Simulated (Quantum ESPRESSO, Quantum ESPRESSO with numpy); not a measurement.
# Si (4H polytype, cell built by hand): band edges, effective masses and transport

Aim: where do the bands of Si (4H polytype, cell built by hand) have their extrema, how heavy are electrons and holes, and what Seebeck coefficient follows?

Method: DFT PBEsol, scalar-relativistic, plane waves, GBRV ultrasoft pseudopotentials, in Quantum ESPRESSO 7.5.

This is not the structure that Si takes at ambient pressure and room temperature (diamond type); it is a model or a phase of other conditions.

## Step 1: Set-up

Symmetry: P6_3/mmc, No. 194, hexagonal system. The conventional cell has a = 3.840 Å, b = 3.840 Å, c = 12.541 Å, α = 90.00°, β = 90.00°, γ = 120.00°. Si has 4 Si at 2.35 Å nearest. Nearest to Si lie 4 Si at 2.35 Å.

## Step 2: A first look on a coarse mesh

A cheap first run: it tells metal from semiconductor and sets the mesh and the occupations of what follows.

File probe.in:

```
 &control
    calculation='scf',
    prefix='x',
    outdir='./tmp',
    pseudo_dir='./pseudo',
    tprnfor=.true.,
    tstress=.true.,
    verbosity='high',
 /
 &system
    ibrav=0,
    nat=8,
    ntyp=1,
    ecutwfc=40.0,
    ecutrho=240.0,
    occupations='smearing',
    smearing='gaussian',
    degauss=0.01,
 /
 &electrons
    conv_thr=1.0d-07,
    mixing_beta=0.7,
    electron_maxstep=100,
 /
ATOMIC_SPECIES
 Si     28.0850  Si.upf
CELL_PARAMETERS angstrom
     3.840000000    0.000000000    0.000000000
    -1.920000000    3.325538000    0.000000000
     0.000000000    0.000000000   12.541387000
ATOMIC_POSITIONS crystal
 Si     0.666667000   0.333333000   0.656250000
 Si     0.000000000   0.000000000   0.906250000
 Si     0.333333000   0.666667000   0.156250000
 Si     0.000000000   0.000000000   0.406250000
 Si     0.666667000   0.333333000   0.843750000
 Si     0.000000000   0.000000000   0.093750000
 Si     0.333333000   0.666667000   0.343750000
 Si     0.000000000   0.000000000   0.593750000
K_POINTS automatic
 6 6 2 0 0 0
```

Launch:

```
$ OMP_NUM_THREADS=1 mpirun -n 4 pw.x -nk 4 -in probe.in > probe.out
```

The runs that follow: relaxing the structure; ground state; band mesh and path; bands along a path; search between mesh points; locating the extrema; curvature at the band edges; boltzmann transport at constant relaxation time.

Before running: what should come out for the conduction-band minimum?

Si (4H polytype, cell built by hand) has an indirect gap of 0.45 eV at this level, from Γ to Γ–M at 0.92, with conductivity masses of 0.30 mₑ (from the curvature) for electrons and 0.55 mₑ (thermal average) for holes. The conduction valley is strongly anisotropic: its heaviest mass is 14 times its lightest. It turns non-parabolic quickly (1.9 per eV), so the mass rises with filling.

```
gap                                                      : 0.446 eV, indirect
valence-band maximum                                     : Γ
conduction-band minimum                                  : Γ–M at 0.92
electron masses (mₑ)                                     : 0.116, 1.33, 1.57
electron valleys                                         : 6
hole masses along [100], from the top branch down (mₑ)   : 0.797, 0.13
hole masses along [001], from the top branch down (mₑ)   : 0.624, 0.624
Seebeck coefficient at 300 K, n-type 1e19 cm⁻³ (x, y, z) : -346, -346, -378 µV/K
Seebeck coefficient at 300 K, p-type 1e19 cm⁻³ (x, y, z) : 278, 278, 291 µV/K
```

The valence top is 2-fold degenerate, so holes have several branches whose masses depend on direction. At 1e20 cm⁻³ and 300 K the power factor over τ is larger for electrons, by a factor of 3.9; equal relaxation times are assumed, which favours heavy bands. At low doping and high temperature, carriers excited across this gap cut the Seebeck coefficient and raise the Lorenz number. Between 1e17 and 1e18 cm⁻³ the Seebeck coefficient of electrons falls by 192 µV/K, the (k/e) ln 10 = 198 µV/K a decade of a non-degenerate gas. At 300 K and 1e18 cm⁻³ the electrons give a Lorenz number of 1.57e-8 V²/K², against 1.86e-8 for one parabolic band: bands that are flat along one direction or narrow against kT pull it down (1.49e-8 in two dimensions). Semilocal functionals usually give gaps that are too small, and light masses that are too light along with them. The cell was built by hand with ideal stacking and relaxed free-standing, without a substrate.

Measured cost of this study's runs, whether or not they are used above (Quantum ESPRESSO's pw.x, PBEsol, Si, 8 atoms, cutoff 40 Ry), all on 4 MPI ranks of Arm Neoverse V1, shared host:

| run | k-mesh | dense mesh | runs | wall time |
| --- | --- | --- | --- | --- |
| SCF | 6×6×2 | – | 1 | 12 s |
| cell relaxation | 9×9×4 | – | 1 | 3.1 min |
| SCF | 9×9×4 | – | 1 | 31 s |
| states at fixed density | 18×18×4 | 18×18×4 | 1 | 70 s |
| bands at fixed density | – | – | 4 | 11 s to 2.6 min each |

Each time is that of one step. Some steps read the files of earlier runs, which need not all be listed here.

[Launcher and loader lines and one remark on files are left out of these logs.]

[Logs are printed without paths, hosts, clocks, repeated set-up lines and the standing remarks that a program may print on its own settings, such as how far it seeks lower states.]

[Hosts, paths, dates, database ids (printed as entryN), source tags and the programs' standing remarks are cut or masked in the printed files.]
